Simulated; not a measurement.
```cif
data_mg3pd16f6
_symmetry_space_group_name_H-M 'P 1'
_symmetry_Int_Tables_number 1
_cell_length_a 5.3694
_cell_length_b 5.3694
_cell_length_c 27.8265
_cell_angle_alpha 90.000
_cell_angle_beta 90.000
_cell_angle_gamma 120.000
_cell_volume 694.76
loop_
_atom_site_label
_atom_site_type_symbol
_atom_site_fract_x
_atom_site_fract_y
_atom_site_fract_z
_atom_site_occupancy
Pd1 Pd 0.00000 0.00000 0.30546 1
Pd2 Pd 0.00000 0.50000 0.30546 1
Pd3 Pd 0.50000 0.00000 0.30546 1
Pd4 Pd 0.50000 0.50000 0.30546 1
Pd5 Pd 0.33333 0.16667 0.38617 1
Pd6 Pd 0.33333 0.66667 0.38617 1
Pd7 Pd 0.83333 0.16667 0.38617 1
Pd8 Pd 0.83333 0.66667 0.38617 1
Pd9 Pd 0.16683 0.33346 0.46872 1
Pd10 Pd 0.16667 0.83333 0.46866 1
Pd11 Pd 0.66654 0.33338 0.46872 1
Pd12 Pd 0.66662 0.83317 0.46872 1
Pd13 Pd 0.00012 0.00010 0.55177 1
Pd14 Pd 0.99990 0.50003 0.55177 1
Pd15 Pd 0.49997 0.99988 0.55177 1
Pd16 Pd 0.50000 0.50000 0.55214 1
F17 F 0.50000 0.50000 0.65664 1
F18 F 0.83333 0.16667 0.65692 1
F19 F 0.16667 0.83333 0.65691 1
Mg20 Mg 0.49999 0.16658 0.69022 1
Mg21 Mg 0.83342 0.83341 0.69022 1
Mg22 Mg 0.16659 0.50001 0.69022 1
F23 F 0.49998 0.83289 0.72420 1
F24 F 0.83290 0.50002 0.72420 1
F25 F 0.16711 0.16710 0.72420 1
_calc_subject 'Simulated STM of 1T-MgF2 on Pd(111)'
_calc_method 'plane-wave DFT, PBE-D3(BJ), built-in PAW; Tersoff-Hamann images (and 4 further levels or steps)'
_calc_program 'unnamed code'
_calc_settings_of_one_run 'cutoff 600 eV, 12×12×1 k-mesh, Fermi-Dirac occupations, smearing width 0.05 eV, surface 1T-MgF2 on Pd(111), biases (-0.3, -1, -2, 0.3, 1, 2) V, heights (3.5) Å, PAW set soft 2'
_calc_cost '6 runs, 16 min in all on 8 threads of Arm Neoverse V2, shared host (the runs of this entry)'
_calc_notes 'The program’s warnings: xc potential rough in thin density. The metal is strained in the plane to fit the layer, and one registry was run. Spin-orbit coupling is left out, which matters for the bands of elements this heavy.'
_calc_work_function '4.96 eV'
_calc_filled_states_sample_bias_minus_0p3_v_setpoint_the_mean_density_at_3p5_a 'corrugation 0.033 Å, highest over F'
_calc_filled_states_sample_bias_minus_1_v_setpoint_the_mean_density_at_3p5_a 'corrugation 0.041 Å, highest over F'
_calc_filled_states_sample_bias_minus_2_v_setpoint_the_mean_density_at_3p5_a 'corrugation 0.048 Å, highest over F'
_calc_empty_states_sample_bias_plus_0p3_v_setpoint_the_mean_density_at_3p5_a 'corrugation 0.047 Å, highest over F'
_calc_empty_states_sample_bias_plus_1_v_setpoint_the_mean_density_at_3p5_a 'corrugation 0.020 Å, highest over F'
_calc_empty_states_sample_bias_plus_2_v_setpoint_the_mean_density_at_3p5_a 'corrugation 0.015 Å, highest over F'
```

[Logs are printed without paths, hosts, clocks, repeated set-up lines and the standing remarks that a program may print on its own settings, such as how far it seeks lower states.]

[Hosts, paths, dates, database ids (printed as entryN), source tags and the programs' standing remarks are cut or masked in the printed files.]
